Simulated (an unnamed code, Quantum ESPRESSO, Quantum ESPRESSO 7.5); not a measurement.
## The work function of V(110), 5 layers, one monolayer of In on top sites, level by level

Aim: the work function of each face of V(110), 5 layers, one monolayer of In on top sites, and how it moves with functional, pseudopotentials and boundary condition.

Calculated with Quantum ESPRESSO 7.5; plane-wave DFT, PBE, GBRV ultrasoft pseudopotentials (geometry and cross-check by the unnamed code with PAW datasets; geometry under PBE).

This is a report of a sequence of runs, with most program output left out.

## 1. The starting structure

The cell holds 6 atoms: 5 V and 1 In. Cell: a = 2.615 Å, b = 2.615 Å, c = 27.542 Å, α = 90.0°, β = 90.0°, γ = 70.5°. It derives from V. Vacuum lies along c.

This run has no spin polarisation, although V can carry a moment. A spin-polarised state was not tried and may lie lower.

## 2. Relaxation with the unnamed code

The geometry comes first, from a plane-wave PAW code, so that the later runs on this slab share one structure.

File input.yaml:

```yaml
crystal:
  lattice:
    - [2.1354624792, -1.51, 0.0]
    - [2.1354624792, 1.51, 0.0]
    - [0.0, 0.0, 27.5418499167]
  atoms:
    - { symbol: V, position: [0.0, 0.0, 0.3013595683] }
    - { symbol: V, position: [0.5, 0.5, 0.3788947551] }
    - { symbol: V, position: [0.0, 0.0, 0.4564299419] }
    - { symbol: V, position: [0.5, 0.5, 0.5339651288] }
    - { symbol: V, position: [0.0, 0.0, 0.6115003156] }
    - { symbol: In, position: [0.0, 0.0, 0.7186100417] }
kpoints:
  mp_grid: { grid: [12, 12, 1] }
hamiltonian:
  xc: pbe
scf:
  occupations: { method: fermi_dirac, width: 0.1 }
  convergence: { dr2_threshold: 1.0e-08 }
efield:
  axis: 3
  dipole_correction: true
  ramp_position: 0.97
  ramp_width: 0.04
relax:
  f_tol: 0.01
  constraints: [{ sites: [0, 1, 2] }]
output:
  write_potential: true
  write_density: true
  volumetric_format: npy
```

Launch:

```sh
$ dft run input.yaml --threads 4 --pin off --max-ram 8192MiB --backend cpu --events-out ev --progress --plain --runs-dir out
```

Wall time 54 s (4 threads of Arm Neoverse V1, shared host); peak memory 0.65 GiB; 3.5 min of CPU time.

Relaxation path:

```csv
step,energy less that of the first step (eV),largest force component (eV/Å)
1,0.0000,0.3520
2,-0.0182,0.1102
3,-0.0226,0.0543
4,-0.0236,0.0033
```

The atoms that moved most (Å):

```csv
atom,dx,dy,dz,length
V5,0.000,0.000,-0.150,0.150
In6,0.000,0.000,-0.131,0.131
V4,0.000,0.000,-0.040,0.040
```

The relaxed structure:

```cif
data_structure
_symmetry_space_group_name_H-M 'P 1'
_symmetry_Int_Tables_number 1
_cell_length_a 2.6154
_cell_length_b 2.6154
_cell_length_c 27.5418
_cell_angle_alpha 90.000
_cell_angle_beta 90.000
_cell_angle_gamma 70.529
_cell_volume 177.62
loop_
_atom_site_label
_atom_site_type_symbol
_atom_site_fract_x
_atom_site_fract_y
_atom_site_fract_z
_atom_site_occupancy
V1 V 0.00000 0.00000 0.30136 1
V2 V 0.50000 0.50000 0.37889 1
V3 V 0.00000 0.00000 0.45643 1
V4 V 0.50000 0.50000 0.53251 1
V5 V 0.00000 0.00000 0.60606 1
In6 In 0.00000 0.00000 0.71385 1
```

The relaxation lowers the energy by 4 meV an atom. Held were the atoms numbered 1, 2 and 3; the forces quoted are those on the free ones.

Read from the output:

| Item | Value |
| --- | --- |
| free energy | -20157.4853 eV |
| energy at zero smearing | -20157.3365 eV |
| smearing term TS | 0.2977 eV |
| Fermi energy | 5.930 eV |
| symmetry operations | 4 |
| work function of the upper face | 3.538 eV |
| work function of the lower face | 4.776 eV |
| dipole along the normal | 0.04410 e·Å |

## 3. Self-consistent run

A dipole correction (tefield, dipfield, eamp = 0) lets each face keep its own vacuum level; its ramp sits in the vacuum at emaxpos, and symmetry is switched off.

Level of this step: plane-wave DFT, PBE, GBRV ultrasoft pseudopotentials (Quantum ESPRESSO 7.5).

File scf.in:

```
&control
  prefix = 'scf'
  outdir = './out'
  pseudo_dir = './pseudo'
  calculation = 'scf'
  tprnfor = .true.
  tefield = .true.
  dipfield = .true.
/
&system
  ibrav = 0
  nat = 6
  ntyp = 2
  ecutwfc = 40
  ecutrho = 200
  occupations = 'smearing'
  smearing = 'mv'
  degauss = 0.02
  edir = 3
  emaxpos = 0.97
  eopreg = 0.04
  eamp = 0.0
/
&electrons
  conv_thr = 1e-07
  mixing_beta = 0.4
  electron_maxstep = 120
  mixing_mode = 'local-TF'
/
ATOMIC_SPECIES
  V   50.9415  v_pbe_v1.4.uspp.F.UPF
  In  114.8180  in_pbe_v1.4.uspp.F.UPF
CELL_PARAMETERS angstrom
  2.13546247920000 -1.51000000000000 0.00000000000000
  2.13546247920000 1.51000000000000 0.00000000000000
  0.00000000000000 0.00000000000000 27.54184991670000
ATOMIC_POSITIONS crystal
  V   0.000000000000 0.000000000000 0.301359568300
  V   0.500000000000 0.500000000000 0.378894755100
  V   0.000000000000 0.000000000000 0.456429941900
  V   0.500000000000 0.500000000000 0.532505866160
  V   -0.000000000000 -0.000000000000 0.606059845170
  In  -0.000000000000 -0.000000000000 0.713849370282
K_POINTS automatic
  12 12 1 0 0 0
```

Launch:

```sh
$ OMP_NUM_THREADS=1 mpirun -n 4 pw.x -nk 4 -in scf.in > scf.out
```

Numbers from this step:

```
free energy             : -11682.6551 eV
Fermi energy            : 5.944 eV
dipole along the normal : 0.04514 e·Å
```

Routines nest. By routine:

```csv
routine,calls
PWSCF,1
electrons,1
c_bands,85
cegterg,1670
h_psi,9624
fftw,558581
vloc_psi,9624
calbec,11315
sum_band,85
add_vuspsi,9624
s_psi,9624
h_psi:calbec,9624
cdiaghg,9589
mix_rho,85
```

The run needed 85 iterations to bring the estimated error under 1e-07 Ry; the largest force on any atom, held or free, is 0.60 eV/Å.

## 4. Potential by pp.x

The vacuum level is read from the electrostatic potential (plot_num = 11), averaged over planes.

File pot.in:

```
&inputpp
  prefix = 'scf'
  outdir = './out'
  filplot = 'pot.dat'
  plot_num = 11
/
```

Launch:

```sh
$ OMP_NUM_THREADS=1 mpirun -n 4 pp.x -in pot.in > pot.out
```

Numbers from this step:

```
work function of the upper face                                       : 3.536 eV
slope of the potential above                                          : 3.54e-4 eV/Å
upper vacuum line continued to the top atoms, over the Fermi level    : 3.534 eV
work function of the lower face                                       : 4.802 eV
slope of the potential below                                          : -4.77e-4 eV/Å
lower vacuum line continued to the bottom atoms, over the Fermi level : 4.799 eV
```

The potential energy, planar mean oscillates, so the rows of the table below give means over windows of 2.12 Å about each position, cut where the curve ends. Its maxima inside the range that stand out by 2 % of the span (Å: eV): 9.4: -1.05, 11.5: -1.01, 13.7: -1.35, 15.7: -2.03, 18.1: 1.54. Its minima: 8.3: -20.8, 10.4: -20.7, 12.6: -20.4, 14.7: -20.7, 16.8: -20.6, 19.6: -25.1.

Electrostatic potential energy of an electron, with the sawtooth; zero at the Fermi level. Potential energy, planar mean against z; means over each step:

```csv
z (Å),"potential energy, planar mean (eV)"
1.06,4.78
3.18,4.80
5.30,4.67
7.42,-5.71
9.54,-9.94
11.66,-9.89
13.78,-10.3
15.90,-11.1
18.02,-4.00
20.14,-12.9
22.26,3.26
24.38,3.53
26.50,3.68
```

Electrostatic potential energy in the ca plane at fractional y = 0.000, with atoms of V and In within 0.2 Å of it. With pseudopotentials it is smooth inside the atoms' cores, unlike the true potential.

Values in eV, 5 rows by 16 columns, each cell a mean:
```
  1  -5 -57 -17   0  -3 -52 -25  -7 -55 -29   2   3   4   4   4
 -1   0 -13  -3  -1   0 -12  -5  -1 -21 -10   2   3   4   4   4
 -2   1  -3   0  -1   0  -3  -1   1  -8  -3   3   3   4   4   4
 -1  -2 -30  -8   0  -1 -28 -12  -3 -36 -18   2   3   4   4   4
  1  -7 -67 -22   1  -4 -61 -32 -10 -64 -35   1   3   4   4   4
```
Columns run along c (16.0 Å, from fractional 0.37 to 0.95 of the cell; values clipped at the 3rd and 97th percentile), rows up along a (2.6 Å). Atoms in or near the plane, at fractional coordinates: V at (0.46, 0.00), V at (0.61, 0.00), In at (0.71, 0.00).

The vacuum is flat to 0.5 meV/Å, so its level is well defined. Inside the slab the curve depends on the local part of the pseudopotentials; only the vacuum level has a meaning of its own.

## 5. Planar and running averages

average.x takes the planar mean and smooths it over a window of one repeat.

File avg.in:

```
1
pot.dat
1.0
516
3
4.0354392351
```

Launch:

```sh
$ OMP_NUM_THREADS=1 average.x < avg.in > avg.out
```

This step gave:

| Property | Result |
| --- | --- |
| average.x's running mean inside the slab, on the run's own zero | -4.020 eV |
| mean potential by an exact Fourier window inside the slab, on the run's own zero | -4.020 eV |

The potential energy (planar mean) oscillates, so the rows of the table below give means over windows of 2.14 Å about each position, cut where the curve ends. Its maxima inside the range that stand out by 2 % of the span (Å: eV): 9.4: -1.02, 11.5: -1.01, 13.7: -1.36, 15.7: -1.98, 18.1: 1.53. Its minima: 8.3: -20.9, 10.5: -20.6, 12.6: -20.5, 14.7: -20.7, 16.7: -20.7, 19.6: -25.1.

Electrostatic potential energy of an electron, with the sawtooth; zero at the Fermi level; window 2.1355 Å. The potential energy by z; means over each step:

```csv
z (Å),planar mean (eV),running mean (eV)
1.07,4.78,4.70
3.21,4.80,4.80
5.35,4.65,4.46
7.49,-6.45,-5.09
9.63,-10.0,-10.0
11.77,-9.96,-9.97
13.91,-10.3,-10.2
16.05,-11.0,-10.7
18.19,-4.18,-7.40
20.33,-11.2,-9.26
22.47,3.37,3.08
24.61,3.54,3.53
26.75,3.73,3.83
```

Where the running mean is not flat inside, average.x's window, rounded to the grid, doesn't match the spacings there.

## 6. Valence density

The density shows how far the electrons spill into the vacuum.

File rho.in:

```
&inputpp
  prefix = 'scf'
  outdir = './out'
  filplot = 'rho.dat'
  plot_num = 0
/
```

Launch:

```sh
$ OMP_NUM_THREADS=1 mpirun -n 4 pp.x -in rho.in > rho.out
```

Numbers from this step:

* electrons by integration: 78.00 e

The valence density, planar mean oscillates, so the rows of the table below give means over windows of 1 Å about each position, cut where the curve ends. Its maxima inside the range that stand out by 2 % of the span (Å: e/Å³): 8.4: 1.90, 10.4: 1.89, 12.6: 1.90, 14.6: 1.89, 16.8: 1.92, 19.6: 1.79. Its minima: 9.4: 0.269, 11.5: 0.267, 13.7: 0.279, 15.7: 0.304, 18.1: 0.119.

Mean over planes. Table of valence density, planar mean by z; means over each step:

```csv
z (Å),"valence density, planar mean (e/Å³)"
4,1.0e-4
5,0.00106
6,0.0102
7,0.0849
8,1.28
9,0.673
10,1.09
11,0.885
12,0.874
13,1.11
14,0.731
15,1.26
16,0.707
17,1.27
18,0.143
19,0.678
20,1.17
21,0.106
22,0.00896
23,7.0e-4
24,5.4e-5
```

Valence density in the ca plane at fractional y = 0.000, with atoms of V and In within 0.2 Å of it. It is the smooth field of the valence electrons, not physical close to the nuclei.

Ten steps, logarithmic in the rise over the least value, from '0' (0.00 × 1e0 e/Å³) to '9' (9.89 × 1e0 e/Å³), each cell a mean:
```
22223699843222235999622258997310000000000000
22223478632222234687421246775310000000000000
22222334322222223343211223443210000000000000
33222233222233222332211123332210000000000000
23222233322233222333211123443210000000000000
22222356432222223565321235664210000000000000
22223699843222235899522257986310000000000000
22223799953222236989732358997420000000000000
```
Columns run along c (16.0 Å, from fractional 0.37 to 0.95 of the cell), rows up along a (2.6 Å). Atoms in or near the plane, at fractional coordinates: V at (0.46, 0.00), V at (0.61, 0.00), In at (0.71, 0.00).

The density integrates to 78.000 electrons, as the 78 of the input ask.

## 7. Projected density of states

Projections on atomic orbitals tell which layers and orbitals hold the states near the zero of energy.

File pdos.in:

```
&projwfc
  prefix = 'scf'
  outdir = './out'
  filpdos = 'pdos'
  Emin = -2.056
  Emax = 9.944
  DeltaE = 0.1
  ngauss = 0
  degauss = 0.01
/
```

Launch:

```sh
$ OMP_NUM_THREADS=1 mpirun -n 4 projwfc.x -in pdos.in > pdos.out
```

This step gave:

| Quantity | Value |
| --- | --- |
| spilling of the projection | 0.0086 |

Projected DOS an atom over height of the atomic layer and energy from the Fermi level. Columns are the atomic layers from the bottom up.

Values in states/eV, 22 rows by 6 columns, each cell a mean:
```
1.50 0.75 0.61 0.57 1.09 0.36
1.16 0.61 0.65 0.53 1.19 0.38
1.54 0.90 0.99 0.99 1.80 0.52
2.34 1.74 1.87 1.72 1.85 0.34
2.48 1.69 1.93 1.52 1.68 0.23
2.07 2.22 2.02 1.95 1.88 0.30
0.93 0.83 1.07 1.09 1.38 0.41
0.98 0.99 0.86 0.88 1.11 0.57
1.13 1.55 1.22 1.52 1.35 0.53
0.67 1.05 1.04 1.18 0.88 0.34
0.39 0.55 0.63 0.68 0.46 0.28
0.25 0.28 0.29 0.33 0.24 0.23
0.18 0.19 0.20 0.19 0.21 0.37
0.13 0.14 0.15 0.14 0.16 0.46
0.09 0.16 0.11 0.15 0.12 0.12
0.06 0.11 0.07 0.10 0.08 0.14
0.03 0.08 0.08 0.08 0.06 0.29
0.01 0.05 0.06 0.06 0.04 0.36
0.00 0.00 0.00 0.00 0.01 0.15
0.00 0.00 0.00 0.00 0.01 0.11
0.00 0.00 0.00 0.00 0.01 0.32
0.00 0.00 0.00 0.00 0.01 0.28
```
Columns: height of the atomic layer (Å) from 8.3 to 19.7 (not evenly spaced); rows upwards: energy from the Fermi level (eV) from -8.00 to 1.30.

The atomic orbitals miss 0.9 % of the occupied states; for empty states the projections can miss much more.

## 8. Self-consistent run, with startingpot = atomic

A first try, with the settings that serve most slabs.

File esm.try.in:

```
&control
  prefix = 'esm'
  outdir = './out'
  pseudo_dir = './pseudo'
  calculation = 'scf'
  tprnfor = .true.
/
&system
  ibrav = 0
  nat = 6
  ntyp = 2
  ecutwfc = 40
  ecutrho = 200
  occupations = 'smearing'
  smearing = 'mv'
  degauss = 0.02
  assume_isolated = 'esm'
  esm_bc = 'bc1'
/
&electrons
  conv_thr = 1e-07
  mixing_beta = 0.4
  electron_maxstep = 120
  mixing_mode = 'local-TF'
/
ATOMIC_SPECIES
  V   50.9415  v_pbe_v1.4.uspp.F.UPF
  In  114.8180  in_pbe_v1.4.uspp.F.UPF
CELL_PARAMETERS angstrom
  2.13546247920000 -1.51000000000000 0.00000000000000
  2.13546247920000 1.51000000000000 0.00000000000000
  0.00000000000000 0.00000000000000 27.54184991670000
ATOMIC_POSITIONS crystal
  V   0.000000000000 0.000000000000 -0.206244900991
  V   0.500000000000 0.500000000000 -0.128709714191
  V   0.000000000000 0.000000000000 -0.051174527391
  V   0.500000000000 0.500000000000 0.024901396868
  V   -0.000000000000 -0.000000000000 0.098455375879
  In  -0.000000000000 -0.000000000000 0.206244900991
K_POINTS automatic
  12 12 1 0 0 0
```

Launch:

```sh
$ OMP_NUM_THREADS=1 mpirun -n 4 pw.x -nk 4 -in esm.try.in > esm.try.out
```

The run ended without convergence. The estimated SCF accuracy went from 1.47e+04 Ry in the first cycle kept to 3.13 Ry at best and 23.3 Ry in the last.

From atomic densities this run did not converge under open boundaries; a start from the density of a periodic run is one way round.

## 9. SCF with pw.x

A plain periodic run, loosely converged, makes a sound starting density. Its levels are not used.

esm.pre.in is the input of step 8 with these lines changed:

```diff
@@ -1,3 +1,3 @@
 &control
-  prefix = 'esm'
+  prefix = 'esm.pre'
   outdir = './out'
@@ -16,7 +16,5 @@
   degauss = 0.02
-  assume_isolated = 'esm'
-  esm_bc = 'bc1'
 /
 &electrons
-  conv_thr = 1e-07
+  conv_thr = 1e-05
   mixing_beta = 0.4
```

Launch:

```sh
$ OMP_NUM_THREADS=1 mpirun -n 4 pw.x -nk 4 -in esm.pre.in > esm.pre.out
```

Read from the output:

```
free energy  : -11682.6574 eV
Fermi energy : 5.951 eV
```

## 10. Ground state: open boundaries by the effective screening medium

The run with open boundaries is repeated, now from the density of the periodic run.

The effective screening medium with bc1 puts vacuum on both sides and removes the images along the normal. The slab must sit about z = 0, symmetry is kept, and the .esm1 file holds the planar potential.

esm.in is the input of step 9 with these lines changed:

```diff
@@ -1,3 +1,3 @@
 &control
-  prefix = 'esm.pre'
+  prefix = 'esm'
   outdir = './out'
@@ -16,5 +16,7 @@
   degauss = 0.02
+  assume_isolated = 'esm'
+  esm_bc = 'bc1'
 /
 &electrons
-  conv_thr = 1e-05
+  conv_thr = 1e-07
   mixing_beta = 0.4
@@ -22,2 +24,3 @@
   mixing_mode = 'local-TF'
+  startingpot = 'file'
 /
```

Launch:

```sh
$ cp -r out/esm.pre.save out/esm.save
$ OMP_NUM_THREADS=1 mpirun -n 4 pw.x -nk 4 -in esm.in > esm.out
```

Hardware: 4 MPI ranks.

This step gave:

* free energy: -11682.6551 eV
* Fermi energy: -4.165 eV
* vacuum line at the lower end of the cell, over the Fermi level: 4.804 eV
* vacuum line at the upper end of the cell, over the Fermi level: 3.525 eV

The potential energy, planar mean oscillates, so the rows of the table below give means over windows of 2.12 Å about each position, cut where the curve ends. Its maxima inside the range that stand out by 2 % of the span (Å: eV): -4.6: -1.02, -2.5: -1.05, -0.3: -1.33, 1.7: -2.01, 4.1: 1.53. Its minima: -5.7: -20.7, -3.6: -20.7, -1.4: -20.5, 0.7: -20.7, 2.8: -20.7, 5.6: -25.0.

Electrostatic potential energy of an electron; zero at the Fermi level. The potential energy, planar mean by z; means over each step:

z (Å), potential energy, planar mean (eV) and a bar from the least value:
```
   -12.71        4.8 ##############################
   -10.59        4.8 ##############################
    -8.47        4.6 ##############################
    -6.35       -7.7 ######
    -4.23      -10.0 ##
    -2.11       -9.9 ##
     0.01      -10.3 #
     2.13      -10.9 
     4.25       -4.3 #############
     6.37      -11.0 
     8.49        3.4 ###########################
    10.61        3.5 ############################
    12.73        3.5 ############################
```

The vacuum levels are read from the outermost 0.7 Å of the cell on either side.

The run needed 32 iterations to bring the estimated error under 1e-07 Ry; the largest force on any atom, held or free, is 0.60 eV/Å.

The upper level is 3.525 eV against 3.536 eV from the periodic run.

## 11. Self-consistent run, with startingpot = atomic

Level of this step: plane-wave DFT, RPBE, GBRV ultrasoft pseudopotentials made under PBE (Quantum ESPRESSO 7.5). input_dft overrides the functional of the files.

gbrv-rpbe.try.in is the input of step 10 with these lines changed:

```diff
@@ -1,3 +1,3 @@
 &control
-  prefix = 'esm'
+  prefix = 'gbrv-rpbe'
   outdir = './out'
@@ -13,2 +13,3 @@
   ecutrho = 200
+  input_dft = 'rpbe'
   occupations = 'smearing'
@@ -24,3 +25,2 @@
   mixing_mode = 'local-TF'
-  startingpot = 'file'
 /
```

Launch:

```sh
$ OMP_NUM_THREADS=1 mpirun -n 4 pw.x -nk 4 -in gbrv-rpbe.try.in > gbrv-rpbe.try.out
```

This try failed: “exit 1”.

The message is a late symptom: the SCF loop had diverged, with an estimated accuracy of 2.99e+04 Ry in its last cycle.

## 12. Ground state

gbrv-rpbe.pre.in is the input of step 11 with these lines changed:

```diff
@@ -1,3 +1,3 @@
 &control
-  prefix = 'gbrv-rpbe'
+  prefix = 'gbrv-rpbe.pre'
   outdir = './out'
@@ -17,7 +17,5 @@
   degauss = 0.02
-  assume_isolated = 'esm'
-  esm_bc = 'bc1'
 /
 &electrons
-  conv_thr = 1e-07
+  conv_thr = 1e-05
   mixing_beta = 0.4
```

Launch:

```sh
$ OMP_NUM_THREADS=1 mpirun -n 4 pw.x -nk 4 -in gbrv-rpbe.pre.in > gbrv-rpbe.pre.out
```

This step gave:

| Item | Value |
| --- | --- |
| free energy | -11686.7815 eV |
| Fermi energy | 6.073 eV |

(Part 1 of 2 ends here.)

[Logs are printed without paths, hosts, clocks, repeated set-up lines and the standing remarks that a program may print on its own settings, such as how far it seeks lower states.]

[Hosts, paths, dates, database ids (printed as entryN), source tags and the programs' standing remarks are cut or masked in the printed files.]

[Maps of the electrostatic potential energy from the unnamed code leave out the sawtooth potential of an applied field or a dipole correction, so their vacuum need not be flat; planar profiles and work functions include it.]
